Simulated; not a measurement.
# Stack of Ta2NOF MXene under Ti2CF2 MXene, shifted by two thirds of the diagonal in a perpendicular field, part 2 of 3

Wanted: the out-of-plane response of the stack of Ta2NOF MXene under Ti2CF2 MXene, shifted by two thirds of the diagonal. A positive field points along +c.

Plane-wave DFT, r2SCAN-D4, built-in PAW.

So far. Step 2 (Relaxation): The lattice constant a goes from 3.127 to 3.098 Å.

## Step 3: Atoms held, field 0

A sawtooth potential applies the field, turning back in the middle of the vacuum. With the dipole correction the typed value is the field outside the slab. The induced dipole is small, so the SCF threshold is tight.

The cell differs from the one that the last finished run ended in (c 54.626 → 29.878 Å).

Input file input.yaml:

```yaml
crystal:
  lattice:
    - [3.098348684, 0.0, 0.0]
    - [-1.549174342, 2.6832486701, 0.0]
    - [0.0, 0.0, 29.8784550224]
  atoms:
    - { symbol: F, position: [0.3333333333, 0.6666666667, 0.3012203942] }
    - { symbol: Ta, position: [0.6666666667, 0.3333333333, 0.3487693497] }
    - { symbol: "N", position: [0.0, 0.0, 0.3843698509] }
    - { symbol: Ta, position: [0.3333333333, 0.6666666667, 0.4245208099] }
    - { symbol: O, position: [0.6666666667, 0.3333333333, 0.4600894724] }
    - { symbol: F, position: [0.0, 0.0, 0.5426985313] }
    - { symbol: Ti, position: [0.3333333333, 0.6666666667, 0.5829734486] }
    - { symbol: C, position: [0.6666666667, 0.3333333333, 0.6205777621] }
    - { symbol: Ti, position: [0.0, 0.0, 0.6581093274] }
    - { symbol: F, position: [0.3333333333, 0.6666666667, 0.6987796058] }
kpoints:
  mp_grid: { grid: [18, 18, 1] }
  band_path:
    path: [[0, 0, 0], [0.5, 0, 0], [0.33333333, 0.33333333, 0], [0, 0, 0]]
    npoints: 16
hamiltonian:
  xc: r2scan
  dispersion: d4
scf:
  occupations: { method: fermi_dirac, width: 0.02585 }
  convergence: { dr2_threshold: 1.0e-10 }
efield:
  axis: 3
  dipole_correction: true
  ramp_position: 0.97
  ramp_width: 0.06
  amplitude: 0
output:
  dos: { projected: true, e_range: [-6, 5] }
  bader: true
  write_potential: true
  write_density: true
  volumetric_format: npy
  elf: true
```

The run is started by

```bash
$ dft run input.yaml --threads 8 --pin off --max-ram 12288MiB --backend cpu --events-out ev --progress --plain --runs-dir out
```

Numbers of over 12 decimals in the logs are rounded to 6 here.

The program printed:

```text
[...]
Crystal: 10 atoms, lattice volume = 248.399 Å³
Basis set: ecut = 500 eV, 6337 PW (Γ), exchange–correlation on 96×96×900 points (64 copies of the dense FFT grid, shifted against one another)
Bands: 53, of which v1, the nominal top of the filled ones, is band 43 counted from 1 (42 counted from 0)
Symmetry: 6 space group operations
[...]
k-points: 37 of 324 (time reversal used)
[...]
SCF iter   1: F=—  HF=-28542.009142 eV  |F-HF|=—  |Δ(HF+E_count)|=         —  Δρ=1.34e-2  dr2=2.74e0  dr2_τ=5.79e-1  ethr=1.77e-3  p=-0.037 e·Å  D=-2.71e-2 V/Å  ΔV_dip=0.81 eV  dr2_dipole=1.05e0  V_vac-E_F(+/−)=4.78/3.97 eV  ⟨swp⟩=8.5  Hψ=8504  notcnv=0  defer=4
efield: sawtooth ramp at fractional position 0.9700 (set: `efield.ramp_position`, or a place that a band, a saddle search or an elastic batch's reference lends), width 0.0600; the density the first Hamiltonian is built on has a dipole p = -0.037 e·Å; the dipole correction subtracts the counter field D = -2.71e-2 V/Å, which shifts the + side's vacuum level by +0.81 eV against the − side's; the planar-averaged density in the ramp window peaks in size at 3.0e-5 e/Å³
[...]
SCF iter   2: F=—  HF=-28542.297782 eV  |F-HF|=—  |Δ(HF+E_count)|=   2.89e-1  Δρ=1.16e-2  dr2=9.34e-1  dr2_τ=5.32e-2  ethr=1.77e-3  p=-0.034 e·Å  D=-2.51e-2 V/Å  ΔV_dip=0.75 eV  dr2_dipole=2.01e-1  V_vac-E_F(+/−)=4.51/3.76 eV  ⟨swp⟩=2.9  Hψ=3491  notcnv=0  defer=113
[...]
SCF iter  12: F=-28542.217399 eV  HF=-28542.217399 eV  |F-HF|=2.33e-9  |Δ(HF+E_count)|=   2.80e-9  Δρ=1.92e-7  dr2=8.00e-11  dr2_τ=1.02e-11  ethr=1.00e-12  p=-0.041 e·Å  D=-2.99e-2 V/Å  ΔV_dip=0.89 eV  dr2_dipole=6.32e-12  V_vac-E_F(+/−)=4.64/3.75 eV  ⟨swp⟩=11.2  Hψ=8153  notcnv=0
SCF 1 converged in 12 iterations: F = -28542.217399 eV  dr2 = 8.00e-11
[...]
NSCF: frozen V_eff on 49 k-points
efield: sawtooth ramp at fractional position 0.9700 (kept from the solve that this one continues, or follows in the run), width 0.0600; the density the first Hamiltonian is built on has a dipole p = -0.041 e·Å; the dipole correction subtracts the counter field D = -2.99e-2 V/Å, which shifts the + side's vacuum level by +0.89 eV against the − side's; the planar-averaged density in the ramp window peaks in size at 3.1e-6 e/Å³
[...]
SCF converged after 12 iterations
Free energy (F): -28542.217399 eV
[...]
Internal energy: -28542.210889 eV  (E = F + TS)
E sigma→0 (E₀):  -28542.214144 eV
Entropy (-TS):   -0.006510 eV (-0.651 meV/atom)
Fermi energy:    4.196956 eV
Dipole field:    D = -0.029894 V/Å  (p = -0.041036 e·Å, saw-weighted, corrected)
Work function:   Φ+ = 4.6444 eV   Φ− = 3.7512 eV
Levels:          The Fermi level and band energies are counted from a zero that moves with the ramp; work functions are not
[...]
--- Band table (eV; the first three rows and the last of 37) ---
  k-point 0: bands = [... 39 lower, 1.3188, 2.4317, 2.4317, 3.3973, 4.1008, 4.1008, 4.6395, 5.1584, ... 6 higher]
  k-point 1: bands = [... 39 lower, 1.2924, 2.3316, 2.5049, 3.4225, 4.0624, 4.1576, 4.6577, 5.1896, ... 6 higher]
  k-point 2: bands = [... 39 lower, 1.2249, 2.0816, 2.7208, 3.4408, 3.9242, 4.3174, 4.7383, 5.2381, ... 6 higher]
  k-point 36: bands = [... 39 lower, 0.6331, 2.9959, 3.2686, 3.7808, 4.6099, 5.1331, 5.1480, 6.0750, ... 6 higher]
--- Bader charges: 10 sites ---
  site symbol  charge [e]  shift [e]
     0      F     -0.7962     0.0010
     1     Ta      1.7779     0.0014
     2      N     -1.9450     0.0028
     3     Ta      2.2225     0.0022
     4      O     -1.2642     0.0017
     5      F     -0.7947     0.0002
     6     Ti      1.8124     0.0002
     7      C     -2.0283     0.0000
     8     Ti      1.8092     0.0002
     9      F     -0.7936     0.0002
  estimated error of the sums over rays = 6.0e-4 e
```

It took 32 s on 8 threads of Intel Xeon at 2.60GHz (Ice Lake), shared host; peak memory 1.9 GiB.

Numbers from this step:

| Item | Value |
| --- | --- |
| energy at zero smearing | -28542.2141 eV |
| work function, upper face | 4.644 eV |
| work function, lower face | 3.751 eV |
| dipole along the normal | -0.04104 e·Å |
| step between the vacuum levels | 0.8932 eV |

Running mean over a fixed 2.5 Å (it still follows the layers) of the planar mean; the ramp of the sawtooth is left out. Table of electron's electrostatic potential energy less the Fermi level by z:

| z (Å) | electron's electrostatic potential energy less the Fermi level (eV) |
| --- | --- |
| 4 | 3.75 |
| 5 | 3.75 |
| 6 | 3.75 |
| 7 | 3.65 |
| 8 | 0.758 |
| 9 | -5.46 |
| 10 | -13.0 |
| 11 | -15.3 |
| 12 | -15.7 |
| 13 | -13.3 |
| 14 | -5.48 |
| 15 | 0.236 |
| 16 | -2.79 |
| 17 | -8.50 |
| 18 | -10.2 |
| 19 | -10.3 |
| 20 | -8.78 |
| 21 | -3.33 |
| 22 | 2.13 |
| 23 | 4.58 |
| 24 | 4.64 |
| 25 | 4.64 |
| 26 | 4.64 |

The density of states has structure finer than the step of the table below, so its rows give means over 0.2 eV, whole bins alone (the curve runs from -6 to 1.42 eV). Peaks (eV: height): -5.94: 13.6, -5.61: 11.8, -3.82: 6.24, -3.71: 12.6, -3.57: 24.0, -3.22: 6.79, 1.33: 8.15.

Density of states against energy, zero at the Fermi level; means over each step:

| energy (eV) | density of states (states/eV a cell) |
| --- | --- |
| -5.8 | 3.66 |
| -5.6 | 6.15 |
| -5.4 | 2.23 |
| -5.2 | 1.29 |
| -5.0 | 0 |
| -4.8 | 3.43 |
| -4.6 | 2.54 |
| -4.4 | 1.57 |
| -4.2 | 1.49 |
| -4.0 | 1.63 |
| -3.8 | 5.01 |
| -3.6 | 9.22 |
| -3.4 | 2.58 |
| -3.2 | 3.82 |
| -3.0 | 2.61 |
| -2.8 | 1.42 |
| -2.6 | 1.38 |
| -2.4 | 1.79 |
| -2.2 | 1.21 |
| -2.0 | 0.656 |
| -1.8 | 0.623 |
| -1.6 | 2.11 |
| -1.4 | 2.11 |
| -1.2 | 2.11 |
| -1.0 | 2.06 |
| -0.8 | 2.10 |
| -0.6 | 2.91 |
| -0.4 | 2.85 |
| -0.2 | 2.51 |
| 0.0 | 2.85 |
| 0.2 | 2.55 |
| 0.4 | 2.42 |
| 0.6 | 2.54 |
| 0.8 | 3.12 |
| 1.0 | 3.68 |
| 1.2 | 5.77 |

Projected DOS per atom over height of the atomic layer and energy from the Fermi level. Layers: F Ta N Ta O F Ti C Ti F from below.

Ten even steps from '0' (0.00 states/eV) to '9' (4.20 states/eV), each cell a mean:
```
0413002020
0201001010
0100001010
0100001010
0100001010
0100001010
0100001010
0100001010
0101000000
0100000000
0100000000
0100000000
0100000000
0100101210
0000002620
0000002520
0000000100
0000000200
0000000300
0000100000
0010600000
0011900000
```
Columns: height of the atomic layer (Å) from 9 to 20.9 (not evenly spaced); rows upwards: energy from the Fermi level (eV) from -5.96 to 1.42.

The electronic bands at the labelled points (eV, zero at the Fermi level):

| point | band 40 | band 41 | band 42 | band 43 | band 44 | band 45 | band 46 | band 47 |
| --- | --- | --- | --- | --- | --- | --- | --- | --- |
| Γ | -2.88 | -1.77 | -1.77 | -0.80 | -0.10 | -0.10 | 0.44 | 0.96 |
| halfway | -3.16 | -2.86 | -0.92 | -0.55 | -0.39 | 0.80 | 1.01 | 1.22 |
| M | -3.29 | -3.23 | -1.64 | 1.12 | 1.43 | 1.65 | 1.66 | 1.79 |
| halfway | -3.56 | -2.71 | -0.70 | 0.32 | 0.68 | 1.27 | 1.48 | 1.57 |
| K | -3.56 | -1.20 | -0.93 | -0.42 | 0.41 | 0.94 | 0.95 | 1.88 |
| halfway | -3.55 | -2.29 | -1.83 | -0.22 | -0.08 | 0.83 | 1.56 | 1.76 |
| Γ | -2.88 | -1.77 | -1.77 | -0.80 | -0.10 | -0.10 | 0.44 | 0.96 |

ELF in the ca plane at fractional y = 0.667, with atoms of F and Ta and Ti within 0.2 Å of it. It is the smooth field of the valence electrons, not physical close to the nuclei.

Values, 5 rows by 16 columns, each cell a mean:
```
0.00 0.00 0.00 0.00 0.00 0.00 0.01 0.05 0.28 0.32 0.45 0.25 0.58 0.09 0.48 0.21
0.00 0.00 0.00 0.00 0.00 0.00 0.13 0.34 0.19 0.28 0.31 0.26 0.40 0.07 0.31 0.16
0.00 0.00 0.00 0.00 0.00 0.02 0.45 0.75 0.32 0.27 0.43 0.57 0.15 0.02 0.04 0.43
0.00 0.00 0.00 0.00 0.00 0.03 0.51 0.72 0.38 0.29 0.47 0.51 0.16 0.01 0.03 0.43
0.00 0.00 0.00 0.00 0.00 0.01 0.25 0.58 0.18 0.26 0.31 0.39 0.25 0.04 0.19 0.23
```
Columns run along c (16.0 Å, from fractional 0.06 to 0.59 of the cell), rows up along a (3.1 Å). Atoms in or near the plane, at fractional coordinates: F at (0.30, 0.33), Ta at (0.42, 0.33), Ti at (0.58, 0.33).

Valence density in the ca plane at fractional y = 0.667, with atoms of F and Ta and Ti within 0.2 Å of it. It is the smooth field of the valence electrons, not physical close to the nuclei.

Ten steps, logarithmic in the rise over the least value, from '0' (0 e/Å³) to '9' (10 e/Å³), each cell a mean:
```
11234444432233321012332223343333110000000000
01235444432233321012332223343443110000000000
22233333334433210001222333333322222100000000
66422223357763210000124775322223565310000000
99632222478875200000127998422124798520000000
99632222478775200000137998422124799620000000
76422223367764210000125776322223576410000000
33223333334433210001222333333222232100000000
```
Columns run along c (16.0 Å, from fractional 0.30 to 0.83 of the cell), rows up along a (3.1 Å). Atoms in or near the plane, at fractional coordinates: F at (0.30, 0.33), Ta at (0.42, 0.33), Ti at (0.58, 0.33), F at (0.70, 0.33).

Electrostatic potential energy in the ca plane at fractional y = 0.667, with atoms of F and Ta and Ti within 0.2 Å of it. With pseudopotentials it is smooth inside the atoms' cores, unlike the true potential.

Values in eV, 5 rows by 16 columns, each cell a mean:
```
-15  -4   0   2   7   8   5   3   2  -7  -3   7   8   9   9   9
-10  -2  -9  -4   7   8   3  -6   1  -2   0   6   9   9   9   9
  0  -2 -35 -24   5   7  -4 -31  -9   4 -11 -12   9   9   9   9
  2  -3 -38 -28   4   7  -6 -35 -12   4 -17 -20   8   9   9   9
 -5  -1 -19 -11   6   8   1 -15  -1   0  -1   3   9   9   9   9
```
Columns run along c (16.0 Å, from fractional 0.33 to 0.87 of the cell; values clipped at the 3rd and 97th percentile), rows up along a (3.1 Å). Atoms in or near the plane, at fractional coordinates: Ta at (0.42, 0.33), Ti at (0.58, 0.33), F at (0.70, 0.33).

The work function of the upper face is 4.64 eV.

## Step 4: Atoms held, field 0.1 V/Å

input.yaml, as its differences from that of step 3:

```diff
@@ -30,8 +30,6 @@
   dipole_correction: true
-  ramp_position: 0.97
-  ramp_width: 0.06
-  amplitude: 0
+  ramp_position: 0.9421
+  ramp_width: 0.1158
+  amplitude: 0.1
 output:
-  dos: { projected: true, e_range: [-6, 5] }
-  bader: true
   write_potential: true
@@ -39,2 +37 @@
   volumetric_format: npy
-  elf: true
```

The program printed:

```text
[...]
Crystal: 10 atoms, lattice volume = 248.399 Å³
Basis set: ecut = 500 eV, 6337 PW (Γ), exchange–correlation on 96×96×900 points (64 copies of the dense FFT grid, shifted against one another)
Bands: 53, of which v1, the nominal top of the filled ones, is band 43 counted from 1 (42 counted from 0)
Symmetry: 6 space group operations
[...]
k-point 0: bands = [... 39 lower, 1.3198, 2.4284, 2.4284, 3.3906, 4.1007, 4.1007, 4.6407, 5.1528, ... 6 higher]
  k-point 1: bands = [... 39 lower, 1.2933, 2.3278, 2.5015, 3.4167, 4.0625, 4.1576, 4.6588, 5.1823, ... 6 higher]
  k-point 2: bands = [... 39 lower, 1.2255, 2.0772, 2.7172, 3.4358, 3.9247, 4.3174, 4.7394, 5.2279, ... 6 higher]
  k-point 36: bands = [... 39 lower, 0.6336, 2.9906, 3.2614, 3.7766, 4.6114, 5.1332, 5.1489, 6.0706, ... 6 higher]
[key lines of the parts left out:]
SCF converged after 14 iterations
Free energy (F): -28542.216072 eV
Fermi energy:    4.195022 eV
Dipole field:    D = 0.010575 V/Å  (p = 0.014517 e·Å, saw-weighted, corrected)
```

Wall time 19 s (8 threads); peak memory 1.8 GiB; 2.5 min of CPU time.

The dipole is 0.0145 e·Å, 0.0556 e·Å from its value without field.

## Step 5: Atoms held, field -0.1 V/Å

input.yaml, as its differences from that of step 4:

```diff
@@ -32,3 +32,3 @@
   ramp_width: 0.1158
-  amplitude: 0.1
+  amplitude: -0.1
 output:
```

The program printed:

```text
[...]
Crystal: 10 atoms, lattice volume = 248.399 Å³
Basis set: ecut = 500 eV, 6337 PW (Γ), exchange–correlation on 96×96×900 points (64 copies of the dense FFT grid, shifted against one another)
Bands: 53, of which v1, the nominal top of the filled ones, is band 43 counted from 1 (42 counted from 0)
Symmetry: 6 space group operations
[...]
k-point 0: bands = [... 39 lower, 1.3174, 2.4349, 2.4349, 3.4037, 4.1005, 4.1005, 4.6380, 5.1639, ... 6 higher]
  k-point 1: bands = [... 39 lower, 1.2912, 2.3352, 2.5082, 3.4280, 4.0620, 4.1573, 4.6563, 5.1965, ... 6 higher]
  k-point 2: bands = [... 39 lower, 1.2240, 2.0857, 2.7242, 3.4455, 3.9234, 4.3171, 4.7368, 5.2474, ... 6 higher]
  k-point 36: bands = [... 39 lower, 0.6323, 3.0009, 3.2756, 3.7849, 4.6080, 5.1327, 5.1467, 6.0792, ... 6 higher]
[key lines of the parts left out:]
SCF converged after 12 iterations
Free energy (F): -28542.224278 eV
Fermi energy:    4.198567 eV
Dipole field:    D = -0.070334 V/Å  (p = -0.096550 e·Å, saw-weighted, corrected)
```

It took 19 s on 8 threads; peak memory 1.8 GiB; 2.3 min of CPU time.

The dipole is -0.0966 e·Å, -0.0555 e·Å from its value without field.

## Step 6: Atoms held, field 0.5 V/Å

input.yaml, as its differences from that of step 5:

```diff
@@ -30,5 +30,5 @@
   dipole_correction: true
-  ramp_position: 0.9421
-  ramp_width: 0.1158
-  amplitude: -0.1
+  ramp_position: 0.8874
+  ramp_width: 0.2251
+  amplitude: 0.5
 output:
```

The program printed:

```text
[...]
Crystal: 10 atoms, lattice volume = 248.399 Å³
Basis set: ecut = 500 eV, 6337 PW (Γ), exchange–correlation on 96×96×900 points (64 copies of the dense FFT grid, shifted against one another)
Bands: 53, of which v1, the nominal top of the filled ones, is band 43 counted from 1 (42 counted from 0)
Symmetry: 6 space group operations
[...]
k-point 0: bands = [... 39 lower, 1.3213, 2.4130, 2.4130, 3.3611, 4.0975, 4.0975, 4.6421, 5.1280, ... 6 higher]
  k-point 1: bands = [... 39 lower, 1.2943, 2.3107, 2.4858, 3.3913, 4.0600, 4.1545, 4.6602, 5.1442, ... 6 higher]
  k-point 2: bands = [... 39 lower, 1.2251, 2.0578, 2.7007, 3.4140, 3.9235, 4.3146, 4.7409, 5.1742, ... 6 higher]
  k-point 36: bands = [... 39 lower, 0.6323, 2.9678, 3.2308, 3.7574, 4.6143, 5.1303, 5.1493, 6.0509, ... 6 higher]
[key lines of the parts left out:]
SCF converged after 18 iterations
Free energy (F): -28542.266338 eV
Fermi energy:    4.184412 eV
Dipole field:    D = 0.172569 V/Å  (p = 0.236893 e·Å, saw-weighted, corrected)
```

It took 36 s on 8 threads; peak memory 1.9 GiB.

The dipole is 0.237 e·Å, 0.278 e·Å from its value without field.

## Step 7: Single point, field -0.3 V/Å

input.yaml, as its differences from that of step 6:

```diff
@@ -30,6 +30,8 @@
   dipole_correction: true
-  ramp_position: 0.8874
-  ramp_width: 0.2251
-  amplitude: 0.5
+  ramp_position: 0.9397
+  ramp_width: 0.1206
+  amplitude: -0.3
 output:
+  dos: { projected: true, e_range: [-6, 5] }
+  bader: true
   write_potential: true
@@ -37 +39,2 @@
   volumetric_format: npy
+  elf: true
```

The program printed:

```text
[...]
Crystal: 10 atoms, lattice volume = 248.399 Å³
Basis set: ecut = 500 eV, 6337 PW (Γ), exchange–correlation on 96×96×900 points (64 copies of the dense FFT grid, shifted against one another)
Bands: 53, of which v1, the nominal top of the filled ones, is band 43 counted from 1 (42 counted from 0)
Symmetry: 6 space group operations
[...]
--- Bader charges: 10 sites ---
  site symbol  charge [e]  shift [e]
     0      F     -0.7905     0.0010
     1     Ta      1.7876     0.0013
     2      N     -1.9458     0.0028
     3     Ta      2.2216     0.0022
     4      O     -1.2643     0.0017
     5      F     -0.7946     0.0002
     6     Ti      1.8124     0.0002
     7      C     -2.0287     0.0000
     8     Ti      1.8016     0.0002
     9      F     -0.7994     0.0002
  estimated error of the sums over rays = 5.8e-4 e
[key lines of the parts left out:]
SCF converged after 13 iterations
Free energy (F): -28542.254690 eV
Fermi energy:    4.200837 eV
Dipole field:    D = -0.151196 V/Å  (p = -0.207553 e·Å, saw-weighted, corrected)
```

Wall time 34 s (8 threads); peak memory 1.9 GiB; 4.3 min of CPU time.

The dipole is -0.208 e·Å, -0.167 e·Å from its value without field.

## Step 8: Response, atoms held

This step: plane-wave DFT, r2SCAN-D4, built-in PAW; response to a field along the normal, atoms held.

The dipoles give the slope, and the difference of two potentials shows where the field is screened.

Numbers from this step:

| Property | Result |
| --- | --- |
| equivalent conductor thickness p/(ε₀AE) | 12.09 Å |
| distance between the outer atoms | 11.88 Å |

The dipole of the cell by applied field:

| applied field (V/Å) | dipole of the cell (e·Å) |
| --- | --- |
| -0.300 | -0.208 |
| -0.100 | -0.0966 |
| 0.000 | -0.0410 |
| 0.100 | 0.0145 |
| 0.500 | 0.237 |

Local field over the applied field, running mean. From the potentials at -0.1 and 0.1 V/Å; running mean over 2.5 Å. The local field over applied field by z:

| z (Å) | local field over applied field |
| --- | --- |
| 5 | 1.000 |
| 6 | 0.996 |
| 7 | 0.953 |
| 8 | 0.752 |
| 9 | 0.457 |
| 10 | 0.181 |
| 11 | 0.0364 |
| 12 | -0.0163 |
| 13 | -0.00561 |
| 14 | 0.00303 |
| 15 | 0.00817 |
| 16 | 0.00598 |
| 17 | 0.00188 |
| 18 | 0.00187 |
| 19 | 0.0708 |
| 20 | 0.223 |
| 21 | 0.505 |
| 22 | 0.785 |
| 23 | 0.966 |
| 24 | 0.998 |
| 25 | 1.000 |

The induced electron density oscillates, so the rows of the table below give means over windows of 0.5 Å about each position, cut where the curve ends. Its maxima inside the range that stand out by 2 % of the span (Å: e/Å³ per V/Å): 8.37: 0.00329, 9.16: 0.00210, 10.36: 0.00182, 18.06: 1.7e-4, 20.32: -2.2e-4, 20.98: -0.00126. Its minima: 8.90: 0.00128, 9.56: 4.1e-4, 11.82: -3.5e-4, 19.65: -0.00205, 20.72: -0.00181, 21.51: -0.00329.

Electrons, planar mean, per unit field. Induced electron density against z; means over each step:

| z (Å) | induced electron density (e/Å³ per V/Å) |
| --- | --- |
| 4.5 | 4.1e-7 |
| 5.0 | 1.3e-6 |
| 5.5 | 4.0e-6 |
| 6.0 | 1.4e-5 |
| 6.5 | 5.0e-5 |
| 7.0 | 1.9e-4 |
| 7.5 | 7.0e-4 |
| 8.0 | 0.00204 |
| 8.5 | 0.00286 |
| 9.0 | 0.00168 |
| 9.5 | 8.4e-4 |
| 10.0 | 0.00124 |
| 10.5 | 0.00140 |
| 11.0 | 3.8e-4 |
| 11.5 | -2.3e-5 |
| 12.0 | -2.5e-4 |
| 12.5 | -7.1e-7 |
| 13.0 | -9.0e-6 |
| 13.5 | -8.2e-5 |
| 14.0 | -6.3e-5 |
| 14.5 | -4.2e-5 |
| 15.0 | -3.9e-6 |
| 15.5 | 3.3e-5 |
| 16.0 | 4.1e-5 |
| 16.5 | 4.1e-5 |
| 17.0 | -2.4e-7 |
| 17.5 | -3.1e-5 |
| 18.0 | 1.3e-4 |
| 18.5 | -7.4e-5 |
| 19.0 | -4.8e-4 |
| 19.5 | -0.00153 |
| 20.0 | -0.00119 |
| 20.5 | -8.6e-4 |
| 21.0 | -0.00167 |
| 21.5 | -0.00300 |
| 22.0 | -0.00166 |
| 22.5 | -5.2e-4 |
| 23.0 | -1.3e-4 |
| 23.5 | -3.1e-5 |
| 24.0 | -7.1e-6 |
| 24.5 | -1.7e-6 |
| 25.0 | -3.9e-7 |
| 25.5 | -9.4e-8 |

By hand: between -0.1 and 0.1 V/Å the dipole changes by 0.1111 e·Å, a slope of 0.5553 e·Å²/V. A perfect conductor of thickness t has p = ε₀AEt, so t = 180.95 × 0.5553 / 8.314 = 12.09 Å (e/ε₀ = 180.95 V·Å, A in Å²).

The induced dipole is that of a conductor 12.09 Å thick.

[end of part 2 of 3]

[Logs are printed without paths, hosts, clocks, repeated set-up lines and the standing remarks that a program may print on its own settings, such as how far it seeks lower states.]

[Hosts, paths, dates, database ids (printed as entryN), source tags and the programs' standing remarks are cut or masked in the printed files.]

[Maps of the electrostatic potential energy from the program leave out the sawtooth potential of an applied field or a dipole correction, so their vacuum need not be flat; planar profiles and work functions include it.]

[The density of states shown here was stored with 400 of the rows of the run's finer table, so its peaks can read low, often by over a quarter, or be missed, and its means over a window can be off by a tenth or more.]
